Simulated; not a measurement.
# Bi2Te3 quintuple layer monolayer in a perpendicular field

Aim: how the Bi2Te3 quintuple layer monolayer screens a field along its normal, and what the field does to its bands. A positive field points along +c.

Method: plane-wave DFT, PBE-D3(BJ), built-in PAW, in the first sound run; inputs show where later runs differ.

## 1. Starting point

The cell holds 5 atoms: 3 Te and 2 Bi. Its edges and angles: a = 4.440 Å, b = 4.440 Å, c = 45.400 Å, α = 90.0°, β = 90.0°, γ = 120.0°. Vacuum lies along c.

## 2. Relaxing the slab

The starting cell is a guess, so the in-plane lattice and the atoms are relaxed first, with the slab cut off from its images along the normal.

input.yaml

```yaml
crystal:
  lattice:
    - [4.44, 0.0, 0.0]
    - [-2.22, 3.8451527928, 0.0]
    - [0.0, 0.0, 45.4000000022]
  atoms:
    - { symbol: Te, position: [0.3333333333, 0.6666666667, 0.4207048458] }
    - { symbol: Bi, position: [0.6666666667, 0.3333333333, 0.4570484581] }
    - { symbol: Te, position: [0.0, 0.0, 0.5] }
    - { symbol: Bi, position: [0.3333333333, 0.6666666667, 0.5429515419] }
    - { symbol: Te, position: [0.6666666667, 0.3333333333, 0.5792951542] }
  periodic: [true, true, false]
kpoints:
  mp_grid: { grid: [12, 12, 1] }
hamiltonian:
  xc: pbe
  dispersion: d3bj
scf:
  occupations: { method: fermi_dirac, width: 0.05 }
  convergence: { dr2_threshold: 1.0e-09 }
relax:
  f_tol: 0.004
  max_steps: 90
  cell: {}
output:
  write_potential: true
  write_density: true
  volumetric_format: npy
```

Started as:

```console
$ dft run input.yaml --threads 4 --pin off --max-ram 6144MiB --backend cpu --events-out ev --progress --plain --runs-dir out
```

Numbers of over 12 decimals in the logs are rounded to 6 here.

What it wrote:

```text
Warning: relax.cell: scf.convergence.dr2_threshold = 1e-9 eV is looser than the 1.69010275792e-10 eV advised for a relaxation that steers and ends on the stress (1e-10 eV for each atom of the cell: 5, times the square of relax.cell.stress_2d_tol = 0.05 N/m over 17.2 Å (the atoms' height at the walk's start and 5 Å past either face), 2.907e-2 GPa, over a crystal's default 0.05). What an SCF threshold leaves in a stress goes as its square root, and in the free energy as the threshold itself, and one threshold admits the most on a small cell: [figures from the program's tests cut] Set scf.convergence.dr2_threshold to 1.69010275792e-10 eV or tighter. [rest of the remark cut]
Engine: dft, x86_64-unknown-linux-gnu
Pseudopotentials: kind: paw
Pseudopotential: Te, paw, valence charge 16, recommended cutoff 420 eV (normal), Te.paw
Pseudopotential: Bi, paw, valence charge 15, recommended cutoff 420 eV (normal), Bi.paw
Functional definition: PBE
  parameter kappa = 0.804
  parameter beta = 0.066725
  exchange = pbe_x(kappa = kappa, mu = beta*pi^2/3)
  correlation = pbe_c(beta = beta)
Crystal: 5 atoms, lattice volume = 775.091 Å³
Basis set: ecut = 420 eV, 15253 PW (Γ), exchange–correlation on 60×60×640 points (8 copies of the dense FFT grid, shifted against one another)
Bands: 47, of which v1, the nominal top of the filled ones, is band 39 counted from 1 (38 counted from 0)
Symmetry: 12 space group operations
Space group: P-3m1 (ITA 164), of the structure as read, at distance tolerance 9.2e-5 Å
k-points: 19 of 144
Non-local potential: Te, projectors of the file, l = 0: 2, l = 1: 2, l = 2: 2, l = 3: 2
Non-local potential: Bi, projectors of the file, l = 0: 2, l = 1: 2, l = 2: 2, l = 3: 2
PAW form: soft (Blöchl's): semilocal exchange-correlation on the pseudo side does not see the compensation charge
PAW one-centre angular grid: Te, 590 points (default); XC on 64 Gauss nodes
PAW one-centre angular grid: Bi, 590 points (default); XC on 64 Gauss nodes
Initial density: superposition of atomic densities (neutral atoms: chi_scale 0, normalization atom), corrected by the library's trained network
Initial wavefunctions: pseudopotential atomic-orbital guess
Functional: x = pbe(κ = 0.804, μ = 0.219515), c = pbe(β = 0.066725)
SCF iter   1: F=—  HF=-45735.836087 eV  |F-HF|=—  |Δ(HF+E_count)|=         —  Δρ=8.07e-4  dr2=6.33e-2  ethr=1.77e-3  ⟨swp⟩=20.0  Hψ=6012  notcnv=0  defer=3
preconditioner: auto → Resta (q_TF=auto, 1.861 Å⁻¹)  ε∞=1.7  [insulator: Δε(μ)=0.772 eV  Ē_g=8.364 eV  σ=0.050 eV  W_gap=1.00  n_scr=104 (ndim 8)  ℏωp=7.1 eV  f_vac=0.755  D(μ)=0.00/eV (n_scr^D=0)  ε∞_Penn≈1.7  vacuum switching on, ρ_ref=5.1e-3 e/Å³]
SCF iter   2: F=—  HF=-45735.855084 eV  |F-HF|=—  |Δ(HF+E_count)|=   1.90e-2  Δρ=1.51e-3  dr2=2.18e-1  ethr=8.11e-5  ⟨swp⟩=5.2  Hψ=2343  notcnv=0  defer=24
SCF iter   3: F=—  HF=-45735.832238 eV  |F-HF|=—  |Δ(HF+E_count)|=   2.28e-2  Δρ=2.09e-4  dr2=4.49e-4  ethr=8.11e-5  ⟨swp⟩=3.6  Hψ=1271  notcnv=0  defer=24
SCF iter   4: F=—  HF=-45735.833057 eV  |F-HF|=—  |Δ(HF+E_count)|=   8.19e-4  Δρ=1.02e-4  dr2=9.46e-5  ethr=5.76e-7  ⟨swp⟩=3.7  Hψ=1985  notcnv=0  defer=24
SCF iter   5: F=—  HF=-45735.833204 eV  |F-HF|=—  |Δ(HF+E_count)|=   1.47e-4  Δρ=4.18e-5  dr2=1.12e-5  ethr=1.21e-7  ⟨swp⟩=2.8  Hψ=1544  notcnv=0  defer=24
SCF iter   6: F=—  HF=-45735.833247 eV  |F-HF|=—  |Δ(HF+E_count)|=   4.31e-5  Δρ=8.56e-6  dr2=1.16e-6  ethr=1.44e-8  ⟨swp⟩=3.0  Hψ=1730  notcnv=0  defer=24
SCF iter   7: F=—  HF=-45735.833395 eV  |F-HF|=—  |Δ(HF+E_count)|=   1.48e-4  Δρ=2.51e-6  dr2=7.33e-8  ethr=1.48e-9  ⟨swp⟩=3.4  Hψ=1995  notcnv=0  defer=24
SCF iter   8: F=—  HF=-45735.833395 eV  |F-HF|=—  |Δ(HF+E_count)|=   1.36e-7  Δρ=7.85e-7  dr2=6.23e-9  ethr=9.40e-11  ⟨swp⟩=2.9  Hψ=1767  notcnv=0  defer=24
SCF iter   9: F=-45735.833395 eV  HF=-45735.833395 eV  |F-HF|=1.78e-9  |Δ(HF+E_count)|=   1.50e-8  Δρ=2.03e-7  dr2=4.07e-10  ethr=1.28e-12  ⟨swp⟩=13.0  Hψ=7330  notcnv=0
SCF 1 converged in 9 iterations: F = -45735.833395 eV  dr2 = 4.07e-10
  greatest PAW one-centre occupation: 0.998 electrons in one spin orbital (limit 2), on the Te atom at site 4 (counted from 0), in its partial waves of l = 2
relax step   1: F+E_penalty+E_count = -45735.83339470 eV  Δ(F+E_penalty+E_count) = +0.000e0 eV  max|allowed force component| = 2.955e-1 eV/Å  Δτ_max = 0.0000 Å  P = -0.192 N/m  Ω = 775.091 Å³  fix = [c, alpha, beta]  reactions: c +0.000 N/m  (9 SCF iters, accepted)
Crystal: 5 atoms, lattice volume = 762.653 Å³
Basis set: ecut = 420 eV, 15037 PW (Γ), exchange–correlation on 60×60×640 points (8 copies of the dense FFT grid, shifted against one another)
Initial density: handed on by an earlier stage of this run
Initial wavefunctions: those handed on with the density
iter 1 solved again at ethr=3.57e-5 eV; its pass at ethr=3.10e-3 eV (dr2=2.79e-2 eV) is discarded
SCF iter   1: F=—  HF=-45735.871271 eV  |F-HF|=—  |Δ(HF+E_count)|=         —  Δρ=2.23e-3  dr2=2.79e-2  ethr=3.57e-5  ⟨swp⟩=3.5  Hψ=6273  notcnv=0  defer=1
preconditioner: auto → Resta (q_TF=auto, 1.866 Å⁻¹)  ε∞=1.8  [insulator: Δε(μ)=1.019 eV  Ē_g=8.215 eV  σ=0.050 eV  W_gap=1.00  n_scr=104 (ndim 8)  ℏωp=7.1 eV  f_vac=0.746  D(μ)=0.00/eV (n_scr^D=0)  ε∞_Penn≈1.8  vacuum switching on, ρ_ref=4.9e-3 e/Å³]
SCF iter   2: F=—  HF=-45735.869981 eV  |F-HF|=—  |Δ(HF+E_count)|=   1.29e-3  Δρ=1.21e-3  dr2=1.35e-2  ethr=3.57e-5  ⟨swp⟩=2.8  Hψ=1473  notcnv=0
SCF iter   3: F=—  HF=-45735.874148 eV  |F-HF|=—  |Δ(HF+E_count)|=   4.17e-3  Δρ=7.29e-4  dr2=4.26e-2  ethr=1.73e-5  ⟨swp⟩=3.5  Hψ=1670  notcnv=0  defer=1  recentre
SCF iter   4: F=—  HF=-45735.870271 eV  |F-HF|=—  |Δ(HF+E_count)|=   3.88e-3  Δρ=2.25e-4  dr2=4.91e-4  ethr=1.73e-5  ⟨swp⟩=2.4  Hψ=1218  notcnv=0
SCF iter   5: F=—  HF=-45735.870374 eV  |F-HF|=—  |Δ(HF+E_count)|=   1.02e-4  Δρ=7.51e-5  dr2=3.51e-5  ethr=6.30e-7  ⟨swp⟩=2.8  Hψ=1574  notcnv=0
SCF iter   6: F=—  HF=-45735.870408 eV  |F-HF|=—  |Δ(HF+E_count)|=   3.50e-5  Δρ=1.56e-5  dr2=1.63e-6  ethr=4.50e-8  ⟨swp⟩=2.8  Hψ=1756  notcnv=0
SCF iter   7: F=—  HF=-45735.870563 eV  |F-HF|=—  |Δ(HF+E_count)|=   1.55e-4  Δρ=5.75e-6  dr2=1.38e-7  ethr=2.09e-9  ⟨swp⟩=3.6  Hψ=2017  notcnv=0
SCF iter   8: F=—  HF=-45735.870563 eV  |F-HF|=—  |Δ(HF+E_count)|=   2.07e-7  Δρ=8.63e-7  dr2=5.71e-9  ethr=1.77e-10  ⟨swp⟩=2.7  Hψ=1640  notcnv=0
SCF iter   9: F=-45735.870563 eV  HF=-45735.870563 eV  |F-HF|=8.15e-10  |Δ(HF+E_count)|=   8.07e-9  Δρ=1.91e-7  dr2=2.31e-10  ethr=1.28e-12  ⟨swp⟩=12.8  Hψ=6965  notcnv=0
SCF 2 converged in 9 iterations: F = -45735.870563 eV  dr2 = 2.31e-10
[...]
SCF iter   4: F=—  HF=-45735.886201 eV  |F-HF|=—  |Δ(HF+E_count)|=   1.94e-5  Δρ=5.81e-5  dr2=3.52e-5  ethr=5.16e-7  ⟨swp⟩=2.0  Hψ=1065  notcnv=0
SCF iter   5: F=—  HF=-45735.886245 eV  |F-HF|=—  |Δ(HF+E_count)|=   4.37e-5  Δρ=1.24e-5  dr2=1.11e-6  ethr=4.51e-8  ⟨swp⟩=2.3  Hψ=1271  notcnv=0
SCF iter   6: F=—  HF=-45735.886396 eV  |F-HF|=—  |Δ(HF+E_count)|=   1.51e-4  Δρ=2.35e-6  dr2=3.19e-8  ethr=1.43e-9  ⟨swp⟩=3.2  Hψ=1756  notcnv=0
SCF iter   7: F=—  HF=-45735.886396 eV  |F-HF|=—  |Δ(HF+E_count)|=   3.60e-8  Δρ=6.36e-7  dr2=3.49e-9  ethr=4.09e-11  ⟨swp⟩=3.3  Hψ=1931  notcnv=0
SCF iter   8: F=-45735.886396 eV  HF=-45735.886396 eV  |F-HF|=2.69e-10  |Δ(HF+E_count)|=   4.10e-9  Δρ=1.75e-7  dr2=2.61e-10  ethr=1.28e-12  ⟨swp⟩=11.8  Hψ=6742  notcnv=0
SCF 3 converged in 8 iterations: F = -45735.886396 eV  dr2 = 2.61e-10
relax step   3: F+E_penalty+E_count = -45735.88639584 eV  Δ(F+E_penalty+E_count) = -1.583e-2 eV  max|allowed force component| = 4.438e-2 eV/Å  Δτ_max = 0.0275 Å  P = -0.583 N/m  Ω = 755.479 Å³  energy of the carried Pulay correction = +7.677e-4 eV  fix = [c, alpha, beta]  reactions: c -0.000 N/m  (8 SCF iters, accepted)
[...]
relax step   4: F+E_penalty+E_count = -45735.89040007 eV  Δ(F+E_penalty+E_count) = -4.004e-3 eV  max|allowed force component| = 1.289e-2 eV/Å  Δτ_max = 0.0111 Å  P = -0.019 N/m  Ω = 746.436 Å³  energy of the carried Pulay correction = +1.128e-3 eV  fix = [c, alpha, beta]  reactions: c -0.000 N/m  (8 SCF iters, accepted)
[...]
relax step   5: F+E_penalty+E_count = -45735.89053849 eV  Δ(F+E_penalty+E_count) = -1.384e-4 eV  max|allowed force component| = 2.003e-3 eV/Å  Δτ_max = 0.0064 Å  P = +0.003 N/m  Ω = 745.225 Å³  energy of the carried Pulay correction = +1.177e-3 eV  fix = [c, alpha, beta]  reactions: c +0.000 N/m  (7 SCF iters, accepted)
Initial wavefunctions: pseudopotential atomic-orbital guess (no wavefunctions were taken with the density)
iter 1 solved again at ethr=2.38e-6 eV; its pass at ethr=3.10e-3 eV (dr2=1.86e-3 eV) is discarded
SCF iter   1: F=—  HF=-45735.889189 eV  |F-HF|=—  |Δ(HF+E_count)|=         —  Δρ=2.19e-5  dr2=6.44e-7  ethr=2.38e-6  ⟨swp⟩=5.0  Hψ=8623  notcnv=0
eigensolver tolerance schedule: the retry pair's looser diagonalisation over-reported the residual by 2881.95 of it (diagonalisation noise at an unbounded share of the residual, at the tolerance the schedule requests for it); recorded, not acted on — ethr = c·dr2/N_el stays at c = 1.0e-1
preconditioner: auto → Resta (q_TF=auto, 1.873 Å⁻¹)  ε∞=1.7  [insulator: Δε(μ)=1.069 eV  Ē_g=8.315 eV  σ=0.050 eV  W_gap=1.00  n_scr=104 (ndim 8)  ℏωp=7.2 eV  f_vac=0.747  D(μ)=0.00/eV (n_scr^D=0)  ε∞_Penn≈1.7  vacuum switching on, ρ_ref=5.0e-3 e/Å³]
SCF iter   2: F=—  HF=-45735.889374 eV  |F-HF|=—  |Δ(HF+E_count)|=   1.85e-4  Δρ=1.01e-5  dr2=1.31e-7  ethr=8.26e-10  ⟨swp⟩=5.5  Hψ=3045  notcnv=0
SCF iter   3: F=—  HF=-45735.889375 eV  |F-HF|=—  |Δ(HF+E_count)|=   2.27e-7  Δρ=2.25e-6  dr2=2.18e-8  ethr=1.69e-10  ⟨swp⟩=3.4  Hψ=1836  notcnv=0
SCF iter   4: F=—  HF=-45735.889375 eV  |F-HF|=—  |Δ(HF+E_count)|=   6.96e-9  Δρ=6.96e-7  dr2=1.03e-8  ethr=2.80e-11  ⟨swp⟩=3.7  Hψ=1786  notcnv=0
SCF iter   5: F=—  HF=-45735.889375 eV  |F-HF|=—  |Δ(HF+E_count)|=   1.22e-9  Δρ=4.70e-7  dr2=1.51e-8  ethr=1.32e-11  ⟨swp⟩=2.4  Hψ=1117  notcnv=0
SCF iter   6: F=—  HF=-45735.889375 eV  |F-HF|=—  |Δ(HF+E_count)|=   1.03e-9  Δρ=2.12e-7  dr2=2.17e-9  ethr=1.32e-11  ⟨swp⟩=1.5  Hψ=961  notcnv=0
SCF iter   7: F=-45735.889375 eV  HF=-45735.889375 eV  |F-HF|=2.11e-10  |Δ(HF+E_count)|=  3.20e-10  Δρ=5.49e-8  dr2=6.49e-11  ethr=1.28e-12  ⟨swp⟩=16.6  Hψ=6878  notcnv=0
SCF 6 converged in 7 iterations: F = -45735.889375 eV  dr2 = 6.49e-11
  greatest PAW one-centre occupation: 0.998 electrons in one spin orbital (limit 2), on the Te atom at site 2 (counted from 0), in its partial waves of l = 2
relax step   6: F+E_penalty+E_count = -45735.88937457 eV  Δ(F+E_penalty+E_count) = +1.164e-3 eV  max|allowed force component| = 2.100e-3 eV/Å  Δτ_max = 0.0000 Å  P = +0.002 N/m  Ω = 745.225 Å³  fix = [c, alpha, beta]  reactions: c +0.000 N/m  stress off target by 2.39e-3 N/m on what of the cell is left free  SCF on the basis re-selected at this cell (its energy is not comparable with the rows above)  (7 SCF iters)
basis re-selected at this cell: Δ(F+E_penalty+E_count) = +1.164e-3 eV, ΔP = -0.001 N/m vs the last step (what re-selecting the basis moved, of the pressure what is left beyond the Pulay correction that the steps carried, after the strain that the cell walked since its last selection, with what the two solves' SCF thresholds leave and, on support functions, any second-order correction that the steps lacked; it is no m [...]
WARN: The output density's exchange-correlation potential varies sharply where the density is thin. Do not read a vacuum level from v_tot or v_xc, or from such a field of the output density. On a cell that repeats whose density bears no net charge and no dipole along the vacuum's axis use v_es (v_loc + v_h of the components); under efield.dipole_correction with no amplitude use v_es + v_field, which holds any externa [...]
SCF converged after 7 iterations
Free energy (F): -45735.889375 eV
Harris-Foulkes:  -45735.889375 eV  (|F-HF|=2.11e-10)
Internal energy: -45735.889372 eV  (E = F + TS)
E sigma→0 (E₀):  -45735.889373 eV
Entropy (-TS):   -0.000002 eV (-0.000 meV/atom)
Fermi energy:    -4.774380 eV
--- Per-component energies (eV) ---
  E_band       = -2087.039285
  E_kinetic    = 1143.718368
  E_local      = -280161.992555  (includes V_loc(G=0)·N_el)
  E_nonlocal   = 192.042732
  E_hartree    = 139526.100972
  E_xc         = -675.987639
  E_vxc        = -601.127194  (∫ρ·V_xc dr)
  E_paw        = -35312.705442  (= ΣΔE_a)
  E_vpaw       = -1711.883058  (= ΣTr[D̂ρ^β])
  E_aug_tail   = -0.001417  (compensation charges beyond the density's cutoff)
  E_ewald      = 129554.717730
  E_disp       = -1.782122  (pairwise vdW)
  E_smearing   = -0.000002  (= −TS)
  E_closure    = -0.000000  (closes the sum)
  Σ components = -45735.889375   (vs F -45735.889375, Δ=0.00e0)
--- Forces (eV/Å), atoms counted from 1 ---
  atom   1  Te    -0.00000000    -0.00000000    -0.00209957
  atom   2  Bi     0.00000000     0.00000000     0.00094045
  atom   3  Te     0.00000000     0.00000000     0.00000000
  atom   4  Bi    -0.00000000    -0.00000000    -0.00094045
  atom   5  Te     0.00000000     0.00000000     0.00209957
  max |Σ_I F_I| component: 9.25e-18 eV/Å
--- 2D stress c σ (N/m, compression-positive) ---
        0.002386       0.000000       0.000000
        0.000000       0.002386       0.000000
        0.000000       0.000000       0.000000
  P = ½ c Tr σ = 0.0024 N/m
--- Band table (eV; the first three rows and the last of 19) ---
  k-point 0: bands = [... 35 lower, -6.1967, -5.8194, -5.6664, -5.6664, -4.3237, -3.7679, -3.7679, -2.9409, ... 4 higher]
  k-point 1: bands = [... 35 lower, -6.2495, -5.7494, -5.6281, -5.3976, -4.0998, -3.6738, -3.6568, -2.9672, ... 4 higher]
  k-point 2: bands = [... 35 lower, -6.5450, -5.7521, -5.6236, -5.4184, -3.8809, -3.4194, -3.3370, -2.5749, ... 4 higher]
  k-point 18: bands = [... 35 lower, -7.6760, -6.5466, -5.8307, -5.8307, -3.4650, -2.7946, -2.7946, -1.5100, ... 4 higher]
  the weakly bound empty levels are not read free of the cell's end (no_gap_told)
--- Relaxed structure (5 steps of the walk, 5 accepted, 1 SCFs on fresh bases) ---
  F+E_penalty+E_count = -45735.88937457 eV   max|allowed force component| = 2.100e-3 eV/Å   (the final SCF, on the basis selected at the relaxed cell)
  cell:  # Å, volume = 745.2253 Å³
    - [4.353620, 0.0, 0]
    - [-2.176810, 3.770346, 0]
    - [0, 0, 45.4000000022]
  atoms:
    - { symbol: Te, position: [0.333333, 0.666667, 0.416646] }
    - { symbol: Bi, position: [0.666667, 0.333333, 0.454921] }
    - { symbol: Te, position: [0, 0, 0.500000] }
    - { symbol: Bi, position: [0.333333, 0.666667, 0.545079] }
    - { symbol: Te, position: [0.666667, 0.333333, 0.583354] }
```

It took 35 s on 4 threads of Intel Xeon 6975P-C (Granite Rapids), shared host; peak memory 1.6 GiB; 2.2 min of CPU time.

Relaxation path:

```csv
step,energy less that of the first step (eV),largest force component (eV/Å),volume (Å³)
1,0.0000,0.2955,775.09
2,-0.0372,0.2159,762.65
3,-0.0530,0.0444,755.48
4,-0.0570,0.0129,746.44
5,-0.0571,0.0020,745.23
6*,-0.0560,0.0021,745.23
```

Relaxation steps marked * repeat the geometry before them on a plane-wave basis chosen anew for their cell, so energy and pressure can jump there.

Forces are held to the 12 operations that the run works with; a distortion that breaks them can't arise in this run.

```csv
cell as run,before,after,change
a (Å),4.440,4.354,-1.9 %
b (Å),4.440,4.354,-1.9 %
```

The atoms that moved most (Å, along periodic axes as changes of fractional coordinates times the final cell, across vacuum about the mean position):

```csv
atom,dx,dy,dz,length
Te1,0.000,0.000,-0.184,0.184
Te5,0.000,0.000,0.184,0.184
Bi2,0.000,0.000,-0.097,0.097
Bi4,0.000,0.000,0.097,0.097
```

Final coordinates:

```cif
data_structure
_symmetry_space_group_name_H-M 'P 1'
_symmetry_Int_Tables_number 1
_cell_length_a 4.3536
_cell_length_b 4.3536
_cell_length_c 45.4000
_cell_angle_alpha 90.000
_cell_angle_beta 90.000
_cell_angle_gamma 120.000
_cell_volume 745.23
loop_
_atom_site_label
_atom_site_type_symbol
_atom_site_fract_x
_atom_site_fract_y
_atom_site_fract_z
_atom_site_occupancy
Te1 Te 0.33333 0.66667 0.41665 1
Bi2 Bi 0.66667 0.33333 0.45492 1
Te3 Te 0.00000 0.00000 0.50000 1
Bi4 Bi 0.33333 0.66667 0.54508 1
Te5 Te 0.66667 0.33333 0.58335 1
```

The lattice constant a goes from 4.440 to 4.354 Å.

(Part 1 of 3 ends here.)

[Logs are printed without paths, hosts, clocks, repeated set-up lines and the standing remarks that a program may print on its own settings, such as how far it seeks lower states.]

[Hosts, paths, dates, database ids (printed as entryN), source tags and the programs' standing remarks are cut or masked in the printed files.]

[Maps of the electrostatic potential energy from the program leave out the sawtooth potential of an applied field or a dipole correction, so their vacuum need not be flat; planar profiles and work functions include it.]
